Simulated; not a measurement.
# Ab initio melt-quench of Bi7.4O65.4Te27.2 (162 atoms), part 3 of 3

Wanted: the structure of Bi7.4O65.4Te27.2 (162 atoms) in the melt and after a fast quench.

Kohn-Sham DFT, PBE+D3(BJ), PAW (set soft_2, large core), plane waves.

The cell: 12 Bi, 106 O and 44 Te. Sampling is at Γ alone, for a cell whose shortest periodic width is 14 Å. Spin–orbit coupling is left out.

So far, density (g/cm³): step 5 (distances and neighbours late in the run) 6.03; step 8 (structure statistics late in the run) 6.03; step 10 (structure statistics after relaxation) 5.95.

## 11. Single point of the relaxed cell

The electronic structure is read at the final geometry, in a run of its own.

input.yaml reads:

```yaml
crystal:
  lattice:
    - [13.82202, -0.02768, -0.20561]
    - [-0.02768, 13.93552, 0.04756]
    - [-0.20561, 0.04756, 14.21783]
  atoms:
    - { symbol: Bi, position: [0.41861, 0.08714, 0.68339] }
    - { symbol: Bi, position: [0.36042, 0.60162, 0.43975] }
    - { symbol: Bi, position: [0.07167, 0.98351, 0.13651] }
    - { symbol: Bi, position: [0.94651, 0.82821, 0.45211] }
    - { symbol: Bi, position: [0.02134, 0.34269, 0.84992] }
    - { symbol: Bi, position: [0.72358, 0.64792, 0.88882] }
    - { symbol: Bi, position: [0.83479, 0.14807, 0.85298] }
    - { symbol: Bi, position: [0.34947, 0.05582, 0.00899] }
    - { symbol: Bi, position: [0.16898, 0.0715, 0.53017] }
    - { symbol: Bi, position: [0.39871, 0.63982, 0.03566] }
    - { symbol: Bi, position: [0.62777, 0.53459, 0.41808] }
    - { symbol: Bi, position: [0.90459, 0.57556, 0.35705] }
    - { symbol: O, position: [0.22347, 0.92517, 0.08989] }
    - { symbol: O, position: [0.4481, 0.48118, 0.78776] }
    - { symbol: O, position: [0.10452, 0.09203, 0.67153] }
    - { symbol: O, position: [0.78242, 0.50453, 0.00942] }
    - { symbol: O, position: [0.92229, 0.36529, 0.99031] }
    - { symbol: O, position: [0.52158, 0.894, 0.83732] }
    - { symbol: O, position: [0.49777, 0.28689, 0.34854] }
    - { symbol: O, position: [0.09589, 0.78552, 0.4665] }
    - { symbol: O, position: [0.2298, 0.64036, 0.51467] }
    - { symbol: O, position: [0.93822, 0.29576, 0.4061] }
    - { symbol: O, position: [0.19835, 0.95531, 0.77788] }
    - { symbol: O, position: [0.11374, 0.8096, 0.22147] }
    - { symbol: O, position: [0.31565, 0.53847, 0.13528] }
    - { symbol: O, position: [0.12574, 0.12188, 0.07264] }
    - { symbol: O, position: [0.34481, 0.23399, 0.72544] }
    - { symbol: O, position: [0.33072, 0.66536, 0.73937] }
    - { symbol: O, position: [0.82291, 0.61903, 0.15166] }
    - { symbol: O, position: [0.25105, 0.89202, 0.3733] }
    - { symbol: O, position: [0.98112, 0.97593, 0.78753] }
    - { symbol: O, position: [0.50425, 0.28522, 0.9683] }
    [... 124 atom lines left out ...]
    - { symbol: Te, position: [0.53676, 0.47092, 0.89121] }
    - { symbol: Te, position: [0.40311, 0.32009, 0.04463] }
    - { symbol: Te, position: [0.86917, 0.95978, 0.64797] }
    - { symbol: Te, position: [0.7853, 0.3486, 0.9966] }
    - { symbol: Te, position: [0.7072, 0.97533, 0.44132] }
    - { symbol: Te, position: [0.88521, 0.30727, 0.24223] }
kpoints:
  mp_grid: { grid: [1, 1, 1] }
hamiltonian:
  xc: pbe
  pseudopotentials: { kind: paw, core: large }
  dispersion: d3bj
scf:
  occupations: { method: fermi_dirac, width: 0.05 }
output:
  forces: true
  stress: true
  populations: true
  dos:
    method: { smearing: { sigma: 0.15 } }
    de: 0.1
    projected: { site_lists: { Bi: [Bi], O: [O], Te: [Te] } }
  eigenvalues: true
  write_density: true
  write_potential: true
  volumetric_format: npy
```

The run is started by

```bash
dft run input.yaml --threads 32 --pin off --max-ram 92160MiB --backend cuda --events-out ev --progress --plain --runs-dir out --max-vram 78GiB
```

The job ended after 2.8 s (1 × NVIDIA GB200 with 32 threads of Arm Neoverse V2, shared host; peak memory 1.3 GiB; 11 s of CPU time).

That memory is the host's; the program planned up to 7.6 GiB on the GPU.

Read from the output:

```yaml
free_energy: -426413.8636 eV
free_energy_per_atom: -2632.1843 eV/atom
scf_cycles: 14
pressure: -0.01732 GPa
r_m_s_force_component: 0.00788 eV/Å
longest_force: 0.03147 eV/Å
fermi_energy: 7.179 eV
spacing_of_highest_filled_and_lowest_empty_level: 1.557 eV
spilling_of_the_projection: 0.009649
```

Löwdin charges by element (they lack the spilled electrons, 0.064 e an atom on average):

```csv
element,coordination,atoms,mean charge (e),spread,least,most
Bi,all,12,1.45,0.0553,1.29,1.50
O,all,106,-0.827,0.0564,-0.884,-0.447
Te,all,44,1.83,0.106,1.16,1.90
```

Density of states as counts of states in windows of 0.5 eV (from the Fermi level), total and some projections:

```csv
from (eV),to (eV),total,O p,Te p,Bi p
-10,-9.5,5.7,1.1,0.3,0.0
-9.5,-9,2.0,0.3,0.2,0.0
-9,-8.5,0.0,0.0,0.0,0.0
-8.5,-8,6.7,4.1,2.1,0.1
-8,-7.5,30.6,18.8,9.6,0.6
-7.5,-7,38.3,23.6,10.9,1.4
-7,-6.5,42.2,26.7,10.8,1.7
-6.5,-6,41.9,27.4,9.7,1.7
-6,-5.5,39.1,26.4,8.1,1.5
-5.5,-5,41.3,29.4,6.9,1.8
-5,-4.5,45.0,35.1,5.0,1.9
-4.5,-4,57.2,48.9,3.7,1.6
-4,-3.5,77.9,70.3,3.1,1.1
-3.5,-3,85.5,78.3,2.7,0.7
-3,-2.5,72.0,62.8,3.4,0.6
-2.5,-2,47.2,36.9,3.6,0.5
-2,-1.5,8.0,6.2,0.7,0.1
-1.5,-1,0.8,0.7,0.1,0.0
-1,-0.5,1.9,0.5,1.0,0.2
-0.5,0.5,0.0,0.0,0.0,0.0
0.5,1,8.4,1.7,4.4,0.9
1,1.5,28.0,5.8,14.2,3.4
1.5,2,34.1,7.7,16.7,4.5
2,2.5,40.2,9.8,18.6,6.0
2.5,3,37.2,9.4,17.3,5.6
```

Between -25 and -10 eV lie 436 more states.

Not all projections were asked for or kept, so they needn't add up to the total.

The levels nearest the highest filled one (over half full), pooled over k-points and spins:

```csv
level less the highest filled one (eV),occupation
-1.26,2
-1.23,2
-1.15,2
-0.949,2
-0.748,2
0,2
1.56,0
1.68,0
1.69,0
1.79,0
1.82,0
1.84,0
```

Mean Löwdin charges: Bi +1.45, O -0.83, Te +1.83 e (they miss 0.96 % of the electrons, so they add up to more than the cell's charge). The largest share in the top eV of filled states is O p (68 % of the projected weight), and in the lowest eV of empty states Te p (53 % of the projected weight).

The surroundings of Bi7, one of the 12 Bi atoms, nearest first, numbered as they follow in the input and with coordinates relative to it.

```csv
atom,x,y,z,distance (Å),bonds,Löwdin charge (e)
Bi7,0.00,0.00,0.00,0.00,6,1.44
O44,-0.56,0.77,2.00,2.21,2,-0.88
O70,0.19,-1.86,1.34,2.30,2,-0.85
O51,2.10,0.46,1.00,2.37,3,-0.81
O42,1.74,0.89,-1.47,2.44,3,-0.82
O43,-0.38,2.46,-0.23,2.50,2,-0.83
O87,-2.57,-0.13,-0.16,2.58,2,-0.84
O64,0.30,-0.69,-2.95,3.04,2,-0.86
O31,2.04,-2.41,-0.97,3.30,2,-0.84
Te143,-0.49,-1.48,3.09,3.46,3,1.84
Te160,-0.72,2.80,2.06,3.55,4,1.85
Te148,-3.40,-0.33,1.49,3.73,3,1.83
Bi5,2.57,2.71,-0.07,3.74,7,1.48
```

The column of bonds counts only the pairs O-O within 1.49 Å, O-Te within 2.27 Å, O-Bi within 2.73 Å; other neighbours, such as metal atoms beside each other in a compound, aren't counted, and periodic images can show an atom twice.

## 12. Functional HSE06+D3(BJ) (small core)

HSE06 mixes in a quarter of exact exchange at short range, which counters self-interaction, at a higher cost. Besides, the parameters of the dispersion term change with the functional and the potentials change from large to small cores.

This step: Kohn-Sham DFT, HSE06+D3(BJ), PAW (set soft_2), plane waves.

input.yaml, the sections that differ from step 11:

```yaml
hamiltonian:
  xc: hse06
  dispersion: d3bj
output:
  forces: true
  stress: true
  populations: true
  dos:
    method: { smearing: { sigma: 0.1 } }
    de: 0.1
    projected: { site_lists: { Bi: [Bi], O: [O], Te: [Te] } }
  eigenvalues: true
# crystal, kpoints, scf: as in step 11
```

It took 57 s on 1 × NVIDIA GB200 with 32 threads; peak memory 15 GiB; 15 min of CPU time.

That memory is the host's.

The program notes that the exchange threshold is loose for the stress.

Geometry and reference: those of the single point of the relaxed cell.

Keys that differ from the reference: hamiltonian.pseudopotentials.core removed, hamiltonian.pseudopotentials.kind removed and hamiltonian.xc = "hse06".

Forces differ from those of the single point of the relaxed cell by 539 meV/Å r.m.s.; the pressure by -6.2 GPa and the gap by +0.80 eV.

Numbers from this run:

| Quantity | Value |
| --- | --- |
| free energy | -516151.6955 eV |
| free energy per atom | -3186.1216 eV/atom |
| SCF cycles | 26 |
| pressure | -6.234 GPa |
| r.m.s. force component | 0.5408 eV/Å |
| longest force | 1.506 eV/Å |
| Fermi energy | 8.54 eV |
| gap (highest filled to lowest empty level) | 2.358 eV |
| spilling of the projection | 0.00746 |

Length of the force by element and coordination:

```csv
element,coordination,atoms,mean length of the force (eV/Å),spread,least,most
Bi,all,12,0.574,0.104,0.316,0.751
Bi,4,4,0.630,0.072,0.563,0.751
Bi,5,4,0.613,0.0362,0.568,0.657
Bi,6,3,0.535,0.0704,0.447,0.619
Bi,7,1,0.316,0,0.316,0.316
O,all,106,0.770,0.132,0.304,1.04
O,1,15,0.888,0.065,0.774,1.04
O,2,83,0.762,0.121,0.360,0.945
O,3,8,0.641,0.165,0.304,0.814
Te,all,44,1.28,0.125,0.763,1.51
Te,3,34,1.30,0.133,0.763,1.51
Te,4,10,1.24,0.0806,1.09,1.34
```

Löwdin charges by element and coordination (they lack the spilled electrons, 0.070 e an atom on average):

```csv
element,coordination,atoms,mean charge (e),spread,least,most
Bi,all,12,1.56,0.0586,1.39,1.62
Bi,4,4,1.52,0.0833,1.39,1.60
Bi,5,4,1.56,0.0248,1.54,1.60
Bi,6,3,1.59,0.0245,1.56,1.62
Bi,7,1,1.60,0,1.60,1.60
O,all,106,-0.878,0.059,-0.937,-0.481
O,1,15,-0.905,0.0139,-0.929,-0.885
O,2,83,-0.874,0.0651,-0.937,-0.481
O,3,8,-0.875,0.015,-0.896,-0.841
Te,all,44,1.95,0.116,1.21,2.03
Te,3,34,1.95,0.131,1.21,2.03
Te,4,10,1.96,0.0308,1.90,2.01
```

States in the cell by windows of 1 eV, zero at the Fermi level; some projections on atomic orbitals stand beside the total:

```csv
from (eV),to (eV),total,O p,Te p,Bi p
-10,-9,15.2,9.6,4.6,0.2
-9,-8,71.9,45.7,19.8,2.1
-8,-7,78.6,52.6,17.5,2.9
-7,-6,80.1,58.3,13.1,3.0
-6,-5,103.5,87.8,7.3,2.9
-5,-4,157.6,144.9,4.8,1.5
-4,-3,98.4,79.2,7.1,1.1
-3,-2,28.5,20.2,3.0,0.4
-2,-1,2.0,0.5,1.1,0.2
-1,1,0.0,0.0,0.0,0.0
1,2,37.7,6.7,19.8,4.8
2,3,67.2,13.7,32.5,10.2
3,4,69.0,15.9,32.0,11.1
```

Between -26 and -10 eV lie 355 more states.

The stored curve holds about 991 of the 1520 electrons; the rest, give or take the few that broadening carries across the Fermi level, lie in deeper levels below its range.

Not all projections were asked for or kept, so they needn't add up to the total.

The levels nearest the highest filled one (over half full), pooled over k-points and spins:

```csv
level less the highest filled one (eV),occupation
-1.56,2
-1.50,2
-1.44,2
-1.30,2
-1.21,2
0,2
2.36,0
2.51,0
2.51,0
2.60,0
2.65,0
2.68,0
```

## 13. What came out

```
mean temperature, second half (liquid at 1350 K)                                : 1393 K
temperature swing, second half (liquid at 1350 K)                               : 90.98 K
mean pressure, second half (liquid at 1350 K)                                   : 2.786 GPa
slope of the conserved energy against time, by least squares (liquid at 1350 K) : -0.8385 meV/atom/ps
mean temperature, second half (held at 300 K)                                   : 290.5 K
temperature swing, second half (held at 300 K)                                  : 19.55 K
slope of the conserved energy against time, by least squares (held at 300 K)    : -0.0333 meV/atom/ps
energy change in the relaxation (cell and atoms relaxed)                        : -38.61 meV/atom
r.m.s. displacement (cell and atoms relaxed)                                    : 0.216 Å
largest displacement (cell and atoms relaxed)                                   : 0.419 Å
free energy per atom                                                            : -2632.1843 eV/atom
density                                                                         : 5.955 g/cm³
pressure                                                                        : -0.01732 GPa
r.m.s. force component                                                          : 0.00788 eV/Å
gap (highest filled to lowest empty level)                                : 1.557 eV
wall time of the 8 DFT runs                                                     : 27 min
```

Melting at 1800 K: by the end of the lags followed (0.30 ps), the least mobile element has a mean square displacement of 0.62 Å², too little over such short lags to show that the memory of the start is lost. Liquid at 1350 K: by the end of the lags followed (0.26 ps), the least mobile element has a mean square displacement of 0.39 Å², too little over such short lags to show that the memory of the start is lost. Liquid at 1350 K: the potential energy still drifts by -17 meV/atom between the last two quarters, so the cell isn't at equilibrium and its averages are those of a relaxing fluid. Quench from 1350 to 300 K: the potential energy falls by 155 meV/atom from the first block (1369 K) to the last (393 K); harmonic vibrations alone would give 126 meV/atom, and the rest comes from structural change and anharmonicity. Cell and atoms relaxed: the relaxation changed the energy by -38.6 meV/atom, and atoms moved by 0.22 Å r.m.s., 0.42 Å at most. Filled and empty levels are parted by 1.56 eV (at Γ alone); a semilocal functional narrows such gaps, while the missing spin–orbit coupling widens them for these heavy elements, so the errors pull opposite ways. In a disordered cell it changes from sample to sample, and tail or defect levels can set it.

HSE06 at the same geometry puts the gap at 2.36 eV, a change of +0.80 eV.

Caveats: The cell was cooled in DFT dynamics at 640 K/ps, far faster than any laboratory quench, so it likely holds more defects and strain than a real glass. At the set density the liquid holds a mean pressure of 2.8 GPa, so this isn't the functional's own density for the liquid at that temperature.

Against the measurements quoted at the start:

```csv
quantity,measured,this cell,difference,method of the measurement
"density, glass",6.03 g/cm³,5.95 g/cm³,-1.3 %,measured bulk density
"optical gap, glass",2.7 eV,1.56 eV,-1.14 eV,"UV-Vis absorption, indirect gap"
```

The cell differs from the measured density by up to 1.3 %. The structures come from short DFT dynamics in a small cell, at a density set beforehand until any relaxation of the cell. An optical gap and a spacing of Kohn–Sham levels are different quantities.

[Logs are printed without paths, hosts, clocks, repeated set-up lines and the standing remarks that a program may print on its own settings, such as how far it seeks lower states.]

[Hosts, paths, dates, database ids (printed as entryN), source tags and the programs' standing remarks are cut or masked in the printed files.]
